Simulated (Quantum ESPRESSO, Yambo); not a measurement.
An input for Yambo 5.3.0 (GeH (chair-type functionalised monolayer)):

```
optics
bss
bse
em1s
dipoles
rim_cut
rim_w
RandQpts= 3000000
RandGvec= 100 RL
CUTGeo= "slab z"
RandGvecW= 9 RL
Chimod= "HARTREE"
BSKmod= "SEX"
BSEmod= "resonant"
BSSmod= "d"
BSENGexx= 20 Ry
BSENGBlk= 4 Ry
% BSEQptR
 1 | 1 |
%
% BSEBands
 22 | 24 |
%
% BEnRange
 0 | 4 | eV
%
% BDmRange
 0.05 | 0.05 | eV
%
BEnSteps= 81
% BLongDir
 1 | 0 | 0 |
%
% BndsRnXs
 19 | 52 |
%
NGsBlkXs= 4 Ry
% LongDrXs
 1 | 1 | 0 |
%
% KfnQP_E
 1.117 | 1.0 | 1.0 |
%
WRbsWF
FFTGvecs= 52 Ry
```

```sh
OMP_NUM_THREADS=2 mpirun -n 4 yambo -F bse2.in -J bse2 -C bse2 > bse2.log
```

The stored states that it reads are on a 6×6×1 mesh. The cell holds 4 atoms: 2 Ge and 2 H. Its edges and angles: a = 4.071 Å, b = 4.071 Å, c = 17.000 Å, α = 90.0°, β = 90.0°, γ = 120.0°. Vacuum lies along c.

**Question.** Estimate wall time and host memory on 4 MPI ranks of Arm Neoverse V2, shared host.

It took 27 s; on shared hardware allow 14 s to 54 s. Peak host memory was 2.3 GiB.

The matrix is small, so building the kernel's matrix elements and any screening outweighs its diagonalisation.

[Paths, hosts, dates, memory and timing lines, banners, echoed tables and standing remarks are left out of the program output.]

[Logs are printed without paths, hosts, clocks, repeated set-up lines and the standing remarks that a program may print on its own settings, such as how far it seeks lower states.]

[Runs of the session that timed out or met a known fault of the program may be left out.]

[Hosts, paths, dates, database ids (printed as entryN), source tags and the programs' standing remarks are cut or masked in the printed files.]

[This study's Quantum ESPRESSO runs used version 7.5.]
